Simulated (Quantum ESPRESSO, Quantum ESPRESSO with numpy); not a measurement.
# Strain and the band edges of Mg3PN (invented, antiperovskite type), part 2 of 2

Wanted: volume and shear deformation potentials of Mg3PN (invented, antiperovskite type), with elastic constants from the same runs. The cell was relaxed beforehand at this level; its volume lies 11.0 % under that of the starting entry.

Quantum ESPRESSO 7.5; DFT LDA, scalar-relativistic, plane waves, PseudoDojo norm-conserving pseudopotentials.

So far. Step 6 (Ground state of the strained cell: uniform, -1 %): The run ends at a pressure of 3.25 GPa. Step 8 (Ground state of the strained cell: along z, +1 %): The run ends at a pressure of -1.00 GPa.

### 10. Ground state of the strained cell: along z, -1 %

The same strain reversed: the difference of the two runs gives the linear term.

The cell differs from the one that the last finished run ended in (c 4.151 → 4.068 Å).

The input, scf.in:

```
 &control
    calculation='scf',
    prefix='x',
    outdir='./tmp',
    pseudo_dir='./pseudo',
    tprnfor=.true.,
    tstress=.true.,
 /
 &system
    ibrav=0,
    nat=5,
    ntyp=3,
    ecutwfc=84.0,
    occupations='fixed',
    nbnd=22,
 /
 &electrons
    conv_thr=1.0d-10,
    mixing_beta=0.7,
    electron_maxstep=100,
 /
ATOMIC_SPECIES
 P      30.9738  P.upf
 N      14.0070  N.upf
 Mg     24.3050  Mg.upf
CELL_PARAMETERS angstrom
     4.109549730    0.000000000    0.000000000
     0.000000000    4.109549730    0.000000000
     0.000000000    0.000000000    4.068454233
ATOMIC_POSITIONS crystal
 P      0.000000000   0.000000000   0.000000000
 N      0.500000000   0.500000000   0.500000000
 Mg     0.500000000   0.500000000   0.000000000
 Mg     0.500000000   0.000000000   0.500000000
 Mg     0.000000000   0.500000000   0.500000000
K_POINTS automatic
 6 6 6 0 0 0
```

Started as:

```sh
> OMP_NUM_THREADS=1 mpirun -n 4 pw.x -nk 4 -in scf.in > scf.out
```

Log:

```text
[banner, memory and clock lines left out]
Program PWSCF v.7.5

     Message from routine setup:
     using ibrav=0 with symmetry is DISCOURAGED, use correct ibrav instead

     G-vector sticks info

     bravais-lattice index     =            0
     lattice parameter (alat)  =       7.7659  a.u.
     unit-cell volume          =     463.6759 (a.u.)^3
     number of atoms/cell      =            5
     number of atomic types    =            3
     number of electrons       =        40.00
[...]
atom    5 type  3   force =     0.00000000    0.00000000    0.00000000

     Total force =     0.000000     Total SCF correction =     0.000000

     Computing stress (Cartesian axis) and pressure

          total   stress  (Ry/bohr**3)                   (kbar)     P=       10.42
[...]
0.00000000   0.00003130   0.00000000            0.00        4.60        0.00
   0.00000000   0.00000000   0.00015000            0.00        0.00       22.07

     XML data file, charge density, pseudopotentials, collected wavefunctions
[key lines of the parts left out:]
!    total energy              =    -390.61665170 Ry
convergence has been achieved in  13 iterations
```

Elapsed: 26 s, on 4 MPI ranks of Arm Neoverse V1, shared host; peak memory 0.16 GiB.

The run ends at a pressure of 1.04 GPa.

### 11. Strained cell: along z, -1 %

The input, bands.in:

```
 &control
  verbosity = 'high'
    calculation='bands',
    prefix='x',
    outdir='./tmp',
    pseudo_dir='./pseudo',
 /
 &system
  nbnd = 29
    ibrav=0,
    nat=5,
    ntyp=3,
    ecutwfc=84.0,
    occupations='fixed',
 /
 &electrons
  diago_full_acc = .true.
  diago_thr_init = 1.0d-9
    conv_thr=1.0d-10,
    mixing_beta=0.7,
    electron_maxstep=100,
 /
ATOMIC_SPECIES
 P      30.9738  P.upf
 N      14.0070  N.upf
 Mg     24.3050  Mg.upf
CELL_PARAMETERS angstrom
     4.109549730    0.000000000    0.000000000
     0.000000000    4.109549730    0.000000000
     0.000000000    0.000000000    4.068454233
ATOMIC_POSITIONS crystal
 P      0.000000000   0.000000000   0.000000000
 N      0.500000000   0.500000000   0.500000000
 Mg     0.500000000   0.500000000   0.000000000
 Mg     0.500000000   0.000000000   0.500000000
 Mg     0.000000000   0.500000000   0.500000000
K_POINTS crystal
 5
   0.000000000  0.000000000  0.000000000 1
   0.000000000  0.500000000  0.500000000 1
   0.500000000  0.000000000  0.500000000 1
   0.500000000  0.500000000  0.000000000 1
   0.000000000  0.000000000  0.000000000 1
```

Started as:

```sh
> OMP_NUM_THREADS=1 mpirun -n 4 pw.x -nk 4 -in bands.in > bands.out
```

Log:

```text
[banner, memory and clock lines left out]
Program PWSCF v.7.5

     Atomic positions and unit cell read from directory:
     ./tmp/x.save/

     Message from routine setup:
     using ibrav=0 with symmetry is DISCOURAGED, use correct ibrav instead

     G-vector sticks info

     bravais-lattice index     =            0
     lattice parameter (alat)  =       7.7659  a.u.
     unit-cell volume          =     463.6759 (a.u.)^3
     number of atoms/cell      =            5
     number of atomic types    =            3
     number of electrons       =        40.00
[...]
k = 0.5000 0.0000 0.5051 (  6032 PWs)   bands (ev):

[...]
16.9472  16.9609  17.8049  18.0596  19.3247

          k = 0.5000 0.5000 0.0000 (  6040 PWs)   bands (ev):

[...]
17.0038  17.0038  17.7856  17.7856  19.1947

     [... levels at further points cut ...]
          k = 0.0000 0.0000 0.0000 (  6019 PWs)   bands (ev):

[...]
-33.4286 -33.3121 -33.3121 -33.2773  -5.6274  -1.3331   4.6429   4.6429
     4.7091   8.2820   8.2820   8.3103   9.9238  10.0318  10.5135  15.1259
    15.2384  15.2384  17.8851  17.8851  17.9459

     XML data file, pseudopotentials, collected wavefunctions
```

The job ended after 3.4 s (4 MPI ranks; peak memory 0.16 GiB; 13 s of CPU time).

From the highest filled level of the list; bands 1 to 20 are filled. Levels at the listed points:

| k1 | k2 | k3 | band 18 (eV) | band 19 (eV) | band 20 (eV) | band 21 (eV) | band 22 (eV) | band 23 (eV) |
| --- | --- | --- | --- | --- | --- | --- | --- | --- |
| 0 | 0 | 0 | -0.0283 | -0.0283 | 0 | 1.613 | 1.722 | 2.203 |
| 0 | 0.5 | 0.5 | -0.9783 | -0.973 | -0.4965 | 1.824 | 2.59 | 4.079 |
| 0.5 | 0 | 0.5 | -0.9783 | -0.973 | -0.4965 | 1.824 | 2.59 | 4.079 |
| 0.5 | 0.5 | 0 | -0.9329 | -0.9329 | -0.4315 | 1.848 | 2.726 | 4.185 |
| 0 | 0 | 0 | -0.0283 | -0.0283 | 0 | 1.613 | 1.722 | 2.203 |

### 12. Ground state of the strained cell: shear along [111], +1 %

A shear along [111] gives the trigonal potential and C44.

The cell differs from the one that the last finished run ended in (c 4.068 → 4.110 Å, α 90.0 → 88.8°, β 90.0 → 88.8°, γ 90.0 → 88.8°).

scf.in: that of step 10 with these lines changed.

```diff
@@ -26,5 +26,5 @@
 CELL_PARAMETERS angstrom
-     4.109549730    0.000000000    0.000000000
-     0.000000000    4.109549730    0.000000000
-     0.000000000    0.000000000    4.068454233
+     4.109549730    0.041095497    0.041095497
+     0.041095497    4.109549730    0.041095497
+     0.041095497    0.041095497    4.109549730
 ATOMIC_POSITIONS crystal
```

Started as:

```sh
> OMP_NUM_THREADS=1 mpirun -n 4 pw.x -nk 4 -in scf.in > scf.out
```

Log:

```text
[banner, memory and clock lines left out]
Program PWSCF v.7.5

     Message from routine setup:
     using ibrav=0 with symmetry is DISCOURAGED, use correct ibrav instead

     G-vector sticks info

     bravais-lattice index     =            0
     lattice parameter (alat)  =       7.7667  a.u.
     unit-cell volume          =     468.2199 (a.u.)^3
     number of atoms/cell      =            5
     number of atomic types    =            3
     number of electrons       =        40.00
[...]
atom    5 type  3   force =     0.00000000    0.00000000    0.00000000

     Total force =     0.000000     Total SCF correction =     0.000000

     Computing stress (Cartesian axis) and pressure

          total   stress  (Ry/bohr**3)                   (kbar)     P=        0.68
[...]
-0.00011496   0.00000464  -0.00011496          -16.91        0.68      -16.91
  -0.00011496  -0.00011496   0.00000464          -16.91      -16.91        0.68

     XML data file, charge density, pseudopotentials, collected wavefunctions
[key lines of the parts left out:]
!    total energy              =    -390.61539002 Ry
convergence has been achieved in  14 iterations
```

The job ended after 23 s (4 MPI ranks; peak memory 0.16 GiB).

The run ends at a pressure of 0.07 GPa.

### 13. Strained cell: shear along [111], +1 %

bands.in: that of step 11 with these lines changed.

```diff
@@ -27,5 +27,5 @@
 CELL_PARAMETERS angstrom
-     4.109549730    0.000000000    0.000000000
-     0.000000000    4.109549730    0.000000000
-     0.000000000    0.000000000    4.068454233
+     4.109549730    0.041095497    0.041095497
+     0.041095497    4.109549730    0.041095497
+     0.041095497    0.041095497    4.109549730
 ATOMIC_POSITIONS crystal
```

Started as:

```sh
> OMP_NUM_THREADS=1 mpirun -n 4 pw.x -nk 4 -in bands.in > bands.out
```

Log:

```text
[banner, memory and clock lines left out]
Program PWSCF v.7.5

     Atomic positions and unit cell read from directory:
     ./tmp/x.save/

     Message from routine setup:
     using ibrav=0 with symmetry is DISCOURAGED, use correct ibrav instead

     G-vector sticks info

     bravais-lattice index     =            0
     lattice parameter (alat)  =       7.7667  a.u.
     unit-cell volume          =     468.2199 (a.u.)^3
     number of atoms/cell      =            5
     number of atomic types    =            3
     number of electrons       =        40.00
[...]
k = 0.4952-0.0099 0.4952 (  6074 PWs)   bands (ev):

[...]
16.6161  16.9197  17.5979  17.8078  19.1149

          k = 0.4952 0.4952-0.0099 (  6074 PWs)   bands (ev):

[...]
16.6161  16.9197  17.5979  17.8078  19.1149

     [... levels at further points cut ...]
          k = 0.0000 0.0000 0.0000 (  6121 PWs)   bands (ev):

[...]
-33.5666 -33.4360 -33.4323 -33.4323  -5.6937  -1.4135   4.5806   4.5806
     4.5821   8.0947   8.2204   8.2204   9.8753   9.8753  10.2998  15.0720
    15.0720  15.1093  17.5594  17.5594  17.9401

     XML data file, pseudopotentials, collected wavefunctions
```

Wall time 3.4 s (4 MPI ranks); peak memory 0.16 GiB.

From the highest filled level of the list; bands 1 to 20 are filled. Levels at the listed points:

```
 k1   k2   k3  band 18 (eV)  band 19 (eV)  band 20 (eV)  band 21 (eV)  band 22 (eV)  band 23 (eV)
  0    0    0       -0.1257             0             0         1.655         1.655         2.079
  0  0.5  0.5        -1.022       -0.9174       -0.4782         1.758          2.58         4.059
0.5    0  0.5        -1.022       -0.9174       -0.4782         1.758          2.58         4.059
0.5  0.5    0        -1.022       -0.9174       -0.4782         1.758          2.58         4.059
  0    0    0       -0.1257             0             0         1.655         1.655         2.079
```

### 14. Ground state of the strained cell: shear along [111], -1 %

The opposite sign, so that central differences cancel the even orders.

The cell differs from the one that the last finished run ended in (α 88.8 → 91.1°, β 88.8 → 91.1°, γ 88.8 → 91.1°).

scf.in: that of step 12 with these lines changed.

```diff
@@ -26,5 +26,5 @@
 CELL_PARAMETERS angstrom
-     4.109549730    0.041095497    0.041095497
-     0.041095497    4.109549730    0.041095497
-     0.041095497    0.041095497    4.109549730
+     4.109549730   -0.041095497   -0.041095497
+    -0.041095497    4.109549730   -0.041095497
+    -0.041095497   -0.041095497    4.109549730
 ATOMIC_POSITIONS crystal
```

Started as:

```sh
> OMP_NUM_THREADS=1 mpirun -n 4 pw.x -nk 4 -in scf.in > scf.out
```

Log:

```text
[banner, memory and clock lines left out]
Program PWSCF v.7.5

     Message from routine setup:
     using ibrav=0 with symmetry is DISCOURAGED, use correct ibrav instead

     G-vector sticks info

     bravais-lattice index     =            0
     lattice parameter (alat)  =       7.7667  a.u.
     unit-cell volume          =     468.2180 (a.u.)^3
     number of atoms/cell      =            5
     number of atomic types    =            3
     number of electrons       =        40.00
[...]
atom    5 type  3   force =     0.00000000    0.00000000    0.00000000

     Total force =     0.000000     Total SCF correction =     0.000000

     Computing stress (Cartesian axis) and pressure

          total   stress  (Ry/bohr**3)                   (kbar)     P=        0.69
[...]
0.00011929   0.00000471   0.00011929           17.55        0.69       17.55
   0.00011929   0.00011929   0.00000471           17.55       17.55        0.69

     XML data file, charge density, pseudopotentials, collected wavefunctions
[key lines of the parts left out:]
!    total energy              =    -390.61532769 Ry
convergence has been achieved in  13 iterations
```

Run time: 21 s. Hardware: 4 MPI ranks; peak memory 0.16 GiB.

The run ends at a pressure of 0.07 GPa.

### 15. Strained cell: shear along [111], -1 %

bands.in: that of step 13 with these lines changed.

```diff
@@ -27,5 +27,5 @@
 CELL_PARAMETERS angstrom
-     4.109549730    0.041095497    0.041095497
-     0.041095497    4.109549730    0.041095497
-     0.041095497    0.041095497    4.109549730
+     4.109549730   -0.041095497   -0.041095497
+    -0.041095497    4.109549730   -0.041095497
+    -0.041095497   -0.041095497    4.109549730
 ATOMIC_POSITIONS crystal
```

Started as:

```sh
> OMP_NUM_THREADS=1 mpirun -n 4 pw.x -nk 4 -in bands.in > bands.out
```

Log:

```text
[banner, memory and clock lines left out]
Program PWSCF v.7.5

     Atomic positions and unit cell read from directory:
     ./tmp/x.save/

     Message from routine setup:
     using ibrav=0 with symmetry is DISCOURAGED, use correct ibrav instead

     G-vector sticks info

     bravais-lattice index     =            0
     lattice parameter (alat)  =       7.7667  a.u.
     unit-cell volume          =     468.2180 (a.u.)^3
     number of atoms/cell      =            5
     number of atomic types    =            3
     number of electrons       =        40.00
[...]
k = 0.5052 0.0101 0.5052 (  6090 PWs)   bands (ev):

[...]
16.6280  16.9026  17.6041  17.8078  19.1131

          k = 0.5052 0.5052 0.0101 (  6090 PWs)   bands (ev):

[...]
16.6280  16.9026  17.6041  17.8078  19.1131

     [... levels at further points cut ...]
          k = 0.0000 0.0000 0.0000 (  6067 PWs)   bands (ev):

[...]
-33.5711 -33.4347 -33.4347 -33.4313  -5.6936  -1.4132   4.5753   4.5842
     4.5842   8.1264   8.1264   8.2840   9.8755   9.8755  10.2991  15.0717
    15.0717  15.1105  17.3589  17.9209  17.9209

     XML data file, pseudopotentials, collected wavefunctions
```

It took 3.4 s on 4 MPI ranks; peak memory 0.16 GiB.

From the highest filled level of the list; bands 1 to 20 are filled. Levels at the listed points:

```
 k1   k2   k3  band 18 (eV)  band 19 (eV)  band 20 (eV)  band 21 (eV)  band 22 (eV)  band 23 (eV)
  0    0    0       -0.1576       -0.1576             0         1.591         1.591         2.015
  0  0.5  0.5        -1.087       -0.9854       -0.5346         1.702         2.506         3.948
0.5    0  0.5        -1.087       -0.9854       -0.5346         1.702         2.506         3.948
0.5  0.5    0        -1.087       -0.9854       -0.5346         1.702         2.506         3.948
  0    0    0       -0.1576       -0.1576             0         1.591         1.591         2.015
```

### 16. Deformation potentials

Levels of different cells share no zero. Differences between bands need none; single edges are taken against the potential at the nuclei and a deep semicore band.

This step: DFT LDA, scalar-relativistic, plane waves, PseudoDojo norm-conserving pseudopotentials (Quantum ESPRESSO with numpy post-processing).

Numbers from this step:

```
bulk modulus                            : 102.2 GPa
conduction volume potential             : 2.52 eV, from the deepest semicore band
valence volume potential                : 2.058 eV, from the deepest semicore band
C11                                     : 212.5 GPa
C12                                     : 46.8 GPa
C44                                     : 86.2 GPa
shear deformation potential b           : -0.883 eV (Bir-Pikus, valence band at Γ)
shear deformation potential d           : -2.727 eV (Bir-Pikus, valence band at Γ)
effective acoustic potentials           : 2.52, 3.95 eV, electrons and holes, as the scattering model takes them: the volume part, with a shear part where a uniaxial potential or b and d were obtained; below cubic symmetry the r.m.s. over the strain directions that were run, each counted once
volume deformation potential of the gap : 0.462 eV, dE_gap/dlnV
pressure coefficient of the gap         : -4.5 meV/GPa
```

Central differences at +-0.01; hydro per unit volume strain; trig: xy = yz = xz; mean over a degenerate set; potential at the nuclei: smooth potential under a Gaussian of 0.2 Å, mean over atoms; neither reference gives absolute potentials. Deformation, by row:

```
strain        band  point  kx (Å⁻¹)  ky (Å⁻¹)  kz (Å⁻¹)  dE/d(strain), from the electrostatic potential at the nuclei (eV)  the same from the deepest semicore band (eV)  lowest branch less the mean (eV)  highest branch less the mean (eV)
 hydro  conduction      Γ         0         0         0                                                              2.303                                          2.52                                 0                                  0
 hydro  conduction      M         0    -0.764    -0.764                                                             -0.873                                        -0.656                                 -                                  -
 hydro     valence      Γ         0         0         0                                                              1.841                                         2.058                                 0                                  0
    zz  conduction      Γ         0         0         0                                                                2.3                                         2.982                            -5.639                              5.639
    zz  conduction      M         0    -0.764    -0.764                                                             -0.069                                         0.613                                 -                                  -
    zz  conduction      M    -0.764    -0.764         0                                                             -2.468                                        -1.786                                 -                                  -
    zz     valence      Γ         0         0         0                                                              1.844                                         2.526                            -1.765                              0.883
  trig  conduction      Γ         0         0         0                                                             -0.004                                        -0.009                                 0                                  0
  trig  conduction      M         0    -0.764    -0.764                                                             -0.363                                        -0.369                                 -                                  -
  trig     valence      Γ         0         0         0                                                             -0.014                                        -0.019                            -9.445                              4.723
```

One per cent more volume, by uniform scaling, moves the gap of 1.69 eV by +5 meV.

### 17. Outcome

| Property | Result |
| --- | --- |
| bulk modulus | 102.2 GPa |
| conduction volume potential | 2.52 eV, from the deepest semicore band |
| valence volume potential | 2.058 eV, from the deepest semicore band |
| C11 | 212.5 GPa |
| C12 | 46.8 GPa |
| C44 | 86.2 GPa |
| shear deformation potential b | -0.883 eV (Bir-Pikus, valence band at Γ) |
| shear deformation potential d | -2.727 eV (Bir-Pikus, valence band at Γ) |
| effective acoustic potentials | 2.52, 3.95 eV, electrons and holes, as the scattering model takes them: the volume part, with a shear part where a uniaxial potential or b and d were obtained; below cubic symmetry the r.m.s. over the strain directions that were run, each counted once |
| volume deformation potential of the gap | 0.462 eV, dE_gap/dlnV |
| pressure coefficient of the gap | -4.5 meV/GPa |

What this shows: The gap changes by 0.46 eV per unit of uniform volume strain, and by -4 meV per GPa of hydrostatic pressure. Uniform shrinking of the cell narrows the gap. Differences between bands need no reference. Shifts of a single edge depend on the reference, and neither one used here is absolute. The order of the valleys is fragile: by their volume potentials in LDA the M valley drops below the Γ valley at a volume change of about +4.1 %, while the starting entry lies at +12.4 %, beyond that point. The structure was built on a prototype and is not known to exist; its stability against other structures was not tested. Without spin–orbit coupling the valence top is threefold; the coupling would split off one band and change the heavy-hole masses.

[Launcher and loader lines and one remark on files are left out of these logs.]

[Logs are printed without paths, hosts, clocks, repeated set-up lines and the standing remarks that a program may print on its own settings, such as how far it seeks lower states.]

[Hosts, paths, dates, database ids (printed as entryN), source tags and the programs' standing remarks are cut or masked in the printed files.]
